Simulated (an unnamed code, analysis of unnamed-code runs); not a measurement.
# Can an added electron hop between Cr atoms in CrAsO4 (Pnma)?

Aim: the energy barrier that a trapped electron meets when it moves from one Cr atom to another one nearby in CrAsO4 (Pnma). The model is a cell of 48 host atoms.

Program: the unnamed code. Level of theory: plane-wave PAW DFT, PBEsol+U; relaxation of all atoms of a supercell at fixed charge in a uniform background; PAW set soft_1. Results are calculated unless marked as measured.

## (1) Set-up

The cell holds 48 atoms: 8 Cr, 8 As and 32 O. Cell: a = 7.880 Å, b = 10.197 Å, c = 10.987 Å, α = 43.5°, β = 62.9°, γ = 73.6°. It derives from CrAsO4 (space group Pnma). Nearest the centre at fractional (0.250, 0.250, 0.750): O19 at 1.41 Å, O27 at 1.41 Å, As9 at 2.27 Å, As13 at 2.27 Å, Cr6 at 2.38 Å, Cr5 at 2.38 Å, O37 at 2.42 Å, O33 at 2.42 Å.

Hubbard terms: Cr d 4.5 eV. They were chosen, not fitted, to curb self-interaction in the shells named, the trial site's among them. The two sites are Cr6 and Cr5. The cell's shortest repeat is 7.9 Å. The host's moments were started antiferromagnetic in the unit cell, high spin; both sites carry the same spin direction.

## (2) The cell without the carrier

The neutral cell is relaxed first, from small random displacements, so that bond lengths and moments with the carrier can be set beside those of a relaxed cell without it.

Contents of neutral.relax/input.yaml:

```yaml
crystal:
  lattice:
    - [7.0e-08, 6.27739175, 4.76251965]
    - [9.01674211, 1.0e-07, 4.76251965]
    - [9.01674217, 6.27739185, 0.0]
  atoms:
    - { symbol: Cr, position: [0.25, 0.75, 0.25], spin: 3.0 }
    - { symbol: Cr, position: [0.75, 0.25, 0.75], spin: 3.0 }
    - { symbol: Cr, position: [0.25, 0.25, 0.25], spin: 3.0 }
    - { symbol: Cr, position: [0.75, 0.75, 0.75], spin: 3.0 }
    - { symbol: Cr, position: [0.0, 0.0, 0.0], spin: -3.0 }
    - { symbol: Cr, position: [0.5, 0.5, 0.5], spin: -3.0 }
    - { symbol: Cr, position: [0.0, 0.5, 0.0], spin: -3.0 }
    - { symbol: Cr, position: [0.5, 0.0, 0.5], spin: -3.0 }
    - { symbol: As, position: [0.295737, 0.226924, 0.954263] }
    - { symbol: As, position: [0.795737, 0.726924, 0.454263] }
    - { symbol: As, position: [0.226924, 0.795737, 0.523076] }
    - { symbol: As, position: [0.726924, 0.295737, 0.023076] }
    - { symbol: As, position: [0.204263, 0.273076, 0.545737] }
    - { symbol: As, position: [0.704263, 0.773076, 0.045737] }
    - { symbol: As, position: [0.273076, 0.704263, 0.976924] }
    - { symbol: As, position: [0.773076, 0.204263, 0.476924] }
    - { symbol: O, position: [0.388461, 0.783262, 0.590069] }
    - { symbol: O, position: [0.888461, 0.283262, 0.090069] }
    - { symbol: O, position: [0.283262, 0.388461, 0.738208] }
    - { symbol: O, position: [0.783262, 0.888461, 0.238208] }
    - { symbol: O, position: [0.340069, 0.488208, 0.138461] }
    - { symbol: O, position: [0.840069, 0.988208, 0.638461] }
    - { symbol: O, position: [0.488208, 0.840069, 0.033262] }
    - { symbol: O, position: [0.988208, 0.340069, 0.533262] }
    - { symbol: O, position: [0.111539, 0.716738, 0.909931] }
    - { symbol: O, position: [0.611539, 0.216738, 0.409931] }
    - { symbol: O, position: [0.216738, 0.111539, 0.761792] }
    - { symbol: O, position: [0.716738, 0.611539, 0.261792] }
    - { symbol: O, position: [0.159931, 0.011792, 0.361539] }
    - { symbol: O, position: [0.659931, 0.511792, 0.861539] }
    - { symbol: O, position: [0.011792, 0.659931, 0.466738] }
    - { symbol: O, position: [0.511792, 0.159931, 0.966738] }
    - { symbol: O, position: [0.158212, 0.022352, 0.091788] }
    - { symbol: O, position: [0.658212, 0.522352, 0.591788] }
    - { symbol: O, position: [0.022352, 0.658212, 0.727648] }
    - { symbol: O, position: [0.522352, 0.158212, 0.227648] }
    - { symbol: O, position: [0.341788, 0.477648, 0.408212] }
    - { symbol: O, position: [0.841788, 0.977648, 0.908212] }
    - { symbol: O, position: [0.477648, 0.841788, 0.772352] }
    - { symbol: O, position: [0.977648, 0.341788, 0.272352] }
    - { symbol: O, position: [0.234311, 0.355799, 0.015689] }
    - { symbol: O, position: [0.734311, 0.855799, 0.515689] }
    - { symbol: O, position: [0.355799, 0.734311, 0.394201] }
    - { symbol: O, position: [0.855799, 0.234311, 0.894201] }
    - { symbol: O, position: [0.265689, 0.144201, 0.484311] }
    - { symbol: O, position: [0.765689, 0.644201, 0.984311] }
    - { symbol: O, position: [0.144201, 0.765689, 0.105799] }
    - { symbol: O, position: [0.644201, 0.265689, 0.605799] }
basis:
  ecutwfc: 420
  xc_grid: 2
hamiltonian:
  xc: pbesol
  hubbard:
    sites: [{ species: Cr, l: d, u_eff: 4.5 }]
    projectors: ortho-atomic
  pseudopotentials: { kind: paw, paw: { folder: soft_1 }, xc_functional: pbe }
kpoints:
  mp_grid: { grid: [1, 1, 1] }
magnetization:
  spin_polarized: true
  initial_magnetization: 0
  spin_locking: { lock_magnetization: hard }
scf:
  occupations: { method: fermi_dirac, width: 0.01 }
  max_iter: 120
  lower_state_search: "off"
output:
  forces: true
relax:
  f_tol: 0.02
  max_steps: 70
  random_displacement: { amplitude: 0.04, seed: 8262 }
checkpoint:
  write: "../neutral.relax.run"
  compress: false
  write_wavefunctions: true
  write_every: 100000
```

Launch:

```sh
$ dft run input.yaml --threads 8 --pin off --max-ram 18841MiB --backend cpu --events-out ev --progress --plain --runs-dir out
```

Numbers of over 12 decimals in the logs are rounded to 6 here.

Log:

```text
[... repeated set-up lines and file paths are left out, and long positions are rounded to six places ...]
Engine: dft, aarch64-unknown-linux-gnu
Pseudopotentials: kind: paw
Pseudopotential: Cr, paw, valence charge 14, recommended cutoff 420 eV (normal), soft_1/Cr.paw
Pseudopotential: As, paw, valence charge 15, recommended cutoff 420 eV (normal), soft_1/As.paw
Pseudopotential: O, paw, valence charge 6, recommended cutoff 420 eV (normal), soft_1/O.paw
Functional definition: PBEsol
  exchange = pbesol_x
  correlation = pbesol_c
Crystal: 48 atoms, lattice volume = 539.133 Å³
Basis set: ecut = 420 eV, 10489 PW (Γ), exchange–correlation on 108×144×150 points (8 copies of the dense FFT grid, shifted against one another)
Bands: 260, of which v1, the nominal top of the filled ones, is band 212 counted from 1 (211 counted from 0)
Symmetry: 1 space group operations
k-points: 1
Non-local potential: Cr, projectors of the file, l = 0: 3, l = 1: 2, l = 2: 3, l = 3: 1
Non-local potential: As, projectors of the file, l = 0: 2, l = 1: 2, l = 2: 3, l = 3: 1
Non-local potential: O, projectors of the file, l = 0: 2, l = 1: 2, l = 2: 1
PAW form: soft (Blöchl's): semilocal exchange-correlation on the pseudo side does not see the compensation charge
PAW frozen core: Cr, regenerated for the run's functional, and the local potential with it (the file was generated under x = pbe(κ = 0.804, μ = 0.219515), c = pbe(β = 0.066725))
PAW frozen core: As, regenerated for the run's functional, and the local potential with it (the file was generated under x = pbe(κ = 0.804, μ = 0.219515), c = pbe(β = 0.066725))
[...]
atom  27  O     -0.00059558     0.00073574     0.00141537
  [... 5 atoms left out ...]
  atom  33  O     -0.00126774    -0.00076568    -0.00000536
  [... 3 atoms left out ...]
  atom  37  O      0.00049200     0.00015320     0.00246678
  [... 6 atoms left out ...]
  atom  44  O     -0.00162111    -0.00089910    -0.00179517
[...]
atom  48  O      0.00135849    -0.00066313     0.00222140
  max |Σ_I F_I| component: 5.66e-5 eV/Å
--- Band table (eV) ---
  k-point 0 ↑: bands = ["-64.8724", "-64.8718", "-64.8717", "-64.8710", [... 252 left out ...] "15.8187", "16.1019", "16.1027", "16.1793"]
  k-point 0 ↓: bands = ["-64.8726", "-64.8719", "-64.8717", "-64.8712", [... 252 left out ...] "15.8187", "16.1019", "16.1026", "16.1794"]
Occupation matrices written to <dir>
--- Relaxed structure (5 steps of the walk, 5 accepted, 0 SCFs on fresh bases) ---
  F+E_penalty+E_count = -83215.95472968 eV   max|allowed force component| = 6.110e-3 eV/Å
  atoms:
    - { symbol: Cr, position: [0.250262, 0.750582, 0.248909] }
    - { symbol: Cr, position: [0.750238, 0.250502, 0.748946] }
[...]
- { symbol: Cr, position: [0.000264, 0.000543, -0.001077] }
    - { symbol: Cr, position: [0.500252, 0.500569, 0.498925] }
[...]
- { symbol: As, position: [0.295907, 0.227711, 0.953251] }
[...]
- { symbol: As, position: [0.204580, 0.273424, 0.544597] }
[...]
- { symbol: O, position: [0.283731, 0.389587, 0.737227] }
[...]
- { symbol: O, position: [0.216760, 0.111507, 0.760614] }
    [... 5 atoms left out ...]
    - { symbol: O, position: [0.158666, 0.022994, 0.090501] }
    [... 3 atoms left out ...]
    - { symbol: O, position: [0.341761, 0.478129, 0.407404] }
    [... 6 atoms left out ...]
    - { symbol: O, position: [0.855846, 0.234516, 0.893345] }
    [... 3 atoms left out ...]
    - { symbol: O, position: [0.644712, 0.266585, 0.604458] }
[key lines of the parts left out:]
SCF converged after 8 iterations
Magnetization: 0.0000 μB (212.0000 up, 212.0000 down)
Free energy (F): -83215.954730 eV
Fermi energy:    8.775487 (↑ 8.775562, ↓ 8.775411) eV
```

The job ended after 19 s (8 threads of Arm Neoverse V2, shared host; peak memory 1.3 GiB; 2.3 min of CPU time).

The largest displacement from an ideal site is 0.009 Å.

## (3) The electron on the first site

The nearest neighbour or neighbours of the site start displaced and the site's starting moment is changed by the carrier's spin, since a carrier doesn't trap itself in the undistorted lattice.

Contents of A.relax/input.yaml:

```yaml
crystal:
  lattice:
    - [7.0e-08, 6.27739175, 4.76251965]
    - [9.01674211, 1.0e-07, 4.76251965]
    - [9.01674217, 6.27739185, 0.0]
  atoms:
    - { symbol: Cr, position: [0.250262, 0.750582, 0.248909], spin: 3.0 }
    - { symbol: Cr, position: [0.750238, 0.250502, 0.748946], spin: 3.0 }
    - { symbol: Cr, position: [0.250438, 0.250732, 0.248747], spin: 3.0 }
    - { symbol: Cr, position: [0.75044, 0.750761, 0.748725], spin: 3.0 }
    - { symbol: Cr, position: [0.000264, 0.000543, -0.001077], spin: -3.0 }
    - { symbol: Cr, position: [0.500252, 0.500569, 0.498925], spin: -4.0 }
    - { symbol: Cr, position: [0.00041, 0.500728, -0.001216], spin: -3.0 }
    - { symbol: Cr, position: [0.500521, 0.000744, 0.49869], spin: -3.0 }
    - { symbol: As, position: [0.295907, 0.227711, 0.953251] }
    - { symbol: As, position: [0.795969, 0.727665, 0.453248] }
    - { symbol: As, position: [0.227587, 0.796397, 0.521627] }
    - { symbol: As, position: [0.727612, 0.296427, 0.021551] }
    - { symbol: As, position: [0.20458, 0.273424, 0.544597] }
    - { symbol: As, position: [0.704572, 0.773399, 0.044626] }
    - { symbol: As, position: [0.27328, 0.705075, 0.975857] }
    - { symbol: As, position: [0.773286, 0.20506, 0.475906] }
    - { symbol: O, position: [0.389602, 0.784227, 0.587818] }
    - { symbol: O, position: [0.889518, 0.284244, 0.087846] }
    - { symbol: O, position: [0.270327, 0.382623, 0.752065] }
    - { symbol: O, position: [0.783754, 0.889471, 0.237244] }
    - { symbol: O, position: [0.339664, 0.489066, 0.137664] }
    - { symbol: O, position: [0.839659, 0.98905, 0.637743] }
    - { symbol: O, position: [0.488573, 0.839718, 0.032413] }
    - { symbol: O, position: [0.988548, 0.339667, 0.532427] }
    - { symbol: O, position: [0.11145, 0.717291, 0.909462] }
    - { symbol: O, position: [0.611483, 0.217254, 0.409509] }
    - { symbol: O, position: [0.21676, 0.111507, 0.760614] }
    - { symbol: O, position: [0.730217, 0.618394, 0.245793] }
    - { symbol: O, position: [0.161303, 0.012415, 0.359708] }
    - { symbol: O, position: [0.661363, 0.512455, 0.859591] }
    - { symbol: O, position: [0.011976, 0.661322, 0.465454] }
    - { symbol: O, position: [0.511912, 0.161314, 0.96546] }
    - { symbol: O, position: [0.158666, 0.022994, 0.090501] }
    - { symbol: O, position: [0.667962, 0.524392, 0.595744] }
    - { symbol: O, position: [0.022877, 0.65922, 0.726335] }
    - { symbol: O, position: [0.522925, 0.159201, 0.226258] }
    - { symbol: O, position: [0.332485, 0.476696, 0.402183] }
    - { symbol: O, position: [0.841852, 0.978094, 0.907337] }
    - { symbol: O, position: [0.478023, 0.842281, 0.771154] }
    - { symbol: O, position: [0.978019, 0.342292, 0.271206] }
    - { symbol: O, position: [0.23433, 0.356201, 0.014849] }
    - { symbol: O, position: [0.734468, 0.856261, 0.514745] }
    - { symbol: O, position: [0.347196, 0.748668, 0.387002] }
    - { symbol: O, position: [0.855846, 0.234516, 0.893345] }
    - { symbol: O, position: [0.26654, 0.145219, 0.482673] }
    - { symbol: O, position: [0.766391, 0.645127, 0.982774] }
    - { symbol: O, position: [0.144795, 0.766628, 0.104385] }
    - { symbol: O, position: [0.653351, 0.252487, 0.610793] }
total_charge: -1
basis:
  ecutwfc: 420
  xc_grid: 2
hamiltonian:
  xc: pbesol
  hubbard:
    sites: [{ species: Cr, l: d, u_eff: 4.5 }]
    projectors: ortho-atomic
  pseudopotentials: { kind: paw, paw: { folder: soft_1 }, xc_functional: pbe }
kpoints:
  mp_grid: { grid: [1, 1, 1] }
magnetization:
  spin_polarized: true
  initial_magnetization: -1
  spin_locking: { lock_magnetization: hard }
scf:
  occupations: { method: fermi_dirac, width: 0.01 }
  max_iter: 120
  lower_state_search: "off"
output:
  forces: true
relax:
  f_tol: 0.015
  max_steps: 70
  escape_saddle: false
checkpoint:
  write: "../A.relax.run"
  compress: false
  write_wavefunctions: true
  write_every: 100000
```

Log:

```text
[...]
Crystal: 48 atoms, lattice volume = 539.133 Å³
Basis set: ecut = 420 eV, 10489 PW (Γ), exchange–correlation on 108×144×150 points (8 copies of the dense FFT grid, shifted against one another)
Bands: 261, of which v1, the nominal top of the filled ones, is band 213 counted from 1 (212 counted from 0)
Symmetry: 1 space group operations
[...]
k-points: 1
[...]
Starting moments: Σ|m| = 25 μB on 8 of 48 sites
[...]
SCF iter   1: F=—  HF=-83199.699189 eV  |F-HF|=—  |Δ(HF+E_count)|=         —  Δρ=4.60e-2 (↑4.60e-2 ↓4.60e-2)  dr2=3.62e1  dr2_m=2.38e0  M=-1.000 μB ∫|m|=29.873 μB  β_m=0.30  ethr=3.10e-3  ⟨swp⟩=6.0  Hψ=1758  notcnv=0  defer=43
[...]
SCF iter  12: F=-83205.688250 eV  HF=-83205.688251 eV  |F-HF|=3.72e-7  |Δ(HF+E_count)|=   1.04e-5  Δρ=2.83e-5 (↑1.35e-5 ↓2.83e-5)  dr2=4.28e-6  dr2_m=8.51e-7  M=-1.000 μB ∫|m|=26.692 μB  ethr=1.32e-9  ⟨swp⟩=4.0  Hψ=1606  notcnv=0
SCF 1 converged in 12 iterations: F = -83205.688250 eV  dr2 = 4.28e-6
[...]
relax step   1: F+E_penalty+E_count = -83205.68825049 eV  Δ(F+E_penalty+E_count) = +0.000e0 eV  max|allowed force component| = 1.935e0 eV/Å  Δτ_max = 0.0000 Å  (12 SCF iters, dr2 threshold 5.63e-6 eV, accepted)
[...]
relax step   2: F+E_penalty+E_count = -83205.99449244 eV  Δ(F+E_penalty+E_count) = -3.062e-1 eV  max|allowed force component| = 8.160e-1 eV/Å  Δτ_max = 0.0475 Å  (6 SCF iters, dr2 threshold 1.00e-4 eV, accepted)
relax step   3: F+E_penalty+E_count = -83206.08516944 eV  Δ(F+E_penalty+E_count) = -9.068e-2 eV  max|allowed force component| = 1.223e-1 eV/Å  Δτ_max = 0.0517 Å  (8 SCF iters, dr2 threshold 4.16e-5 eV, accepted)
relax step   4: F+E_penalty+E_count = -83205.95825765 eV  Δ(F+E_penalty+E_count) = +1.269e-1 eV  max|allowed force component| = 5.788e-1 eV/Å  Δτ_max = 0.1827 Å  (11 SCF iters, dr2 threshold 9.34e-7 eV, rejected (line search))
relax step   5: F+E_penalty+E_count = -83206.10210001 eV  Δ(F+E_penalty+E_count) = -1.693e-2 eV  max|allowed force component| = 5.336e-2 eV/Å  Δτ_max = 0.0394 Å  (14 SCF iters, accepted)
relax step   6: F+E_penalty+E_count = -83206.10313994 eV  Δ(F+E_penalty+E_count) = -1.040e-3 eV  max|allowed force component| = 1.738e-2 eV/Å  Δτ_max = 0.0138 Å  (9 SCF iters, accepted)
SCF iter   1: F=—  HF=-83206.102234 eV  |F-HF|=—  |Δ(HF+E_count)|=         —  Δρ=1.74e-4 (↑1.74e-4 ↓1.64e-4)  dr2=1.54e-4  dr2_m=9.85e-6  M=-1.000 μB ∫|m|=26.659 μB  β_m=0.30  ethr=3.34e-7  ⟨swp⟩=4.0  Hψ=1153  notcnv=0  defer=79
[...]
SCF iter   6: F=-83206.103275 eV  HF=-83206.103275 eV  |F-HF|=6.04e-9  |Δ(HF+E_count)|=   1.55e-7  Δρ=2.52e-6 (↑2.40e-6 ↓2.52e-6)  dr2=5.13e-8  dr2_m=7.54e-9  M=-1.000 μB ∫|m|=26.659 μB  ethr=2.35e-11  ⟨swp⟩=2.5  Hψ=1834  notcnv=0
SCF 7 converged in 6 iterations: F = -83206.103275 eV  dr2 = 5.13e-8
relax step   7: F+E_penalty+E_count = -83206.10327519 eV  Δ(F+E_penalty+E_count) = -1.353e-4 eV  max|allowed force component| = 7.792e-3 eV/Å  Δτ_max = 0.0026 Å  (6 SCF iters, accepted)
NSCF: frozen V_eff on 1 k-points
[...]
SCF converged after 6 iterations
[...]
Magnetization: -1.0000 μB (212.0000 up, 213.0000 down)
Absolute magnetization: 26.7405 μB (∫|ρ↑−ρ↓|, with the PAW one-centre terms)
[...]
Per-site moments (μB) at R_I (Å): [(2.413295, 0.793955), (2.413352, 0.793977), (2.418623, 0.794624), [... 45 left out ...]
Free energy (F): -83206.103275 eV
[...]
Internal energy: -83206.103275 eV  (E = F + TS)
E sigma→0 (E₀):  -83206.103275 eV
Fermi energy:    9.787847 (↑ 8.842941, ↓ 9.787849) eV
[...]
--- Forces (eV/Å), atoms counted from 1 ---
  atom   1  Cr     0.00012758    -0.00358201     0.00292594
  atom   2  Cr    -0.00026653     0.00360645    -0.00293435
  [... 2 atoms left out ...]
  atom   5  Cr    -0.00004410    -0.00003863    -0.00000093
  atom   6  Cr    -0.00004185     0.00000725     0.00002901
  [... 2 atoms left out ...]
  atom   9  As    -0.00216493    -0.00325764    -0.00060456
  [... 3 atoms left out ...]
  atom  13  As    -0.00601616    -0.00025770    -0.00271611
  [... 5 atoms left out ...]
  atom  19  O      0.00241613     0.00300081    -0.00042572
  [... 7 atoms left out ...]
  atom  27  O     -0.00130654    -0.00292989     0.00779240
  [... 5 atoms left out ...]
  atom  33  O      0.00118125     0.00175765    -0.00142053
  [... 3 atoms left out ...]
  atom  37  O      0.00004447     0.00437201    -0.00001276
  [... 6 atoms left out ...]
  atom  44  O     -0.00263441    -0.00154192    -0.00032055
  [... 3 atoms left out ...]
  atom  48  O     -0.00419519     0.00611451    -0.00028610
  max |Σ_I F_I| component: 1.00e-5 eV/Å
--- Band table (eV) ---
[...]
Occupation matrices written to <dir>
--- Relaxed structure (7 steps of the walk, 6 accepted, 0 SCFs on fresh bases) ---
  F+E_penalty+E_count = -83206.10327519 eV   max|allowed force component| = 7.792e-3 eV/Å
  atoms:
    - { symbol: Cr, position: [0.252795, 0.751962, 0.244842] }
    - { symbol: Cr, position: [0.747867, 0.249267, 0.752857] }
    [... 2 atoms left out ...]
    - { symbol: Cr, position: [0.000335, 0.000612, -0.001149] }
    - { symbol: Cr, position: [0.500330, 0.500607, 0.498856] }
    [... 2 atoms left out ...]
    - { symbol: As, position: [0.292954, 0.230264, 0.951641] }
    [... 3 atoms left out ...]
    - { symbol: As, position: [0.198684, 0.278569, 0.538414] }
    [... 5 atoms left out ...]
    - { symbol: O, position: [0.273655, 0.392841, 0.740697] }
    [... 7 atoms left out ...]
    - { symbol: O, position: [0.211723, 0.120612, 0.754575] }
    [... 5 atoms left out ...]
    - { symbol: O, position: [0.158652, 0.023467, 0.089184] }
    [... 3 atoms left out ...]
    - { symbol: O, position: [0.333401, 0.484201, 0.384845] }
    [... 6 atoms left out ...]
    - { symbol: O, position: [0.853168, 0.231971, 0.898740] }
    [... 3 atoms left out ...]
    - { symbol: O, position: [0.645247, 0.257866, 0.613214] }
```

Wall time 30 s (8 threads); peak memory 1.3 GiB.

The steps of the relaxation:

| step | energy less that of the first step (eV) | largest force component (eV/Å) |
| --- | --- | --- |
| 1 | 0.0000 | 1.9352 |
| 2 | -0.3062 | 0.8160 |
| 3 | -0.3969 | 0.1223 |
| 4 | -0.2700 | 0.5788 |
| 5 | -0.4138 | 0.0534 |
| 6 | -0.4149 | 0.0174 |
| 7 | -0.4150 | 0.0078 |

Relaxation step 4 was tried and not accepted.

The atoms that moved most (Å):

| atom | dx | dy | dz | length |
| --- | --- | --- | --- | --- |
| O37 | -0.089 | -0.103 | 0.040 | 0.142 |
| O34 | 0.088 | 0.103 | -0.038 | 0.141 |
| O19 | -0.010 | -0.050 | 0.065 | 0.083 |
| O28 | 0.011 | 0.050 | -0.063 | 0.081 |
| O43 | -0.071 | 0.036 | 0.014 | 0.080 |
| O48 | 0.070 | -0.036 | -0.013 | 0.080 |
| O27 | 0.028 | -0.070 | 0.019 | 0.077 |
| O31 | 0.008 | 0.047 | 0.060 | 0.077 |

The moves above count from the input, in which the site's nearest neighbours were already displaced; the distances below compare with the cell without the carrier.

Distances from Cr6 without and with the electron:

```csv
atom,without (Å),with (Å)
O19,1.94,2.00
O28,1.94,2.00
O43,2.00,2.05
O48,2.00,2.05
O37,2.06,2.29
O34,2.06,2.29
```

The largest changes of the moments are -0.62 μB on Cr6, -0.03 μB on O34 and -0.03 μB on O37. The largest part sits on the chosen site.

(Part 1 of 2 ends here.)

[Logs are printed without paths, hosts, clocks, repeated set-up lines and the standing remarks that a program may print on its own settings, such as how far it seeks lower states.]

[Hosts, paths, dates, database ids (printed as entryN), source tags and the programs' standing remarks are cut or masked in the printed files.]
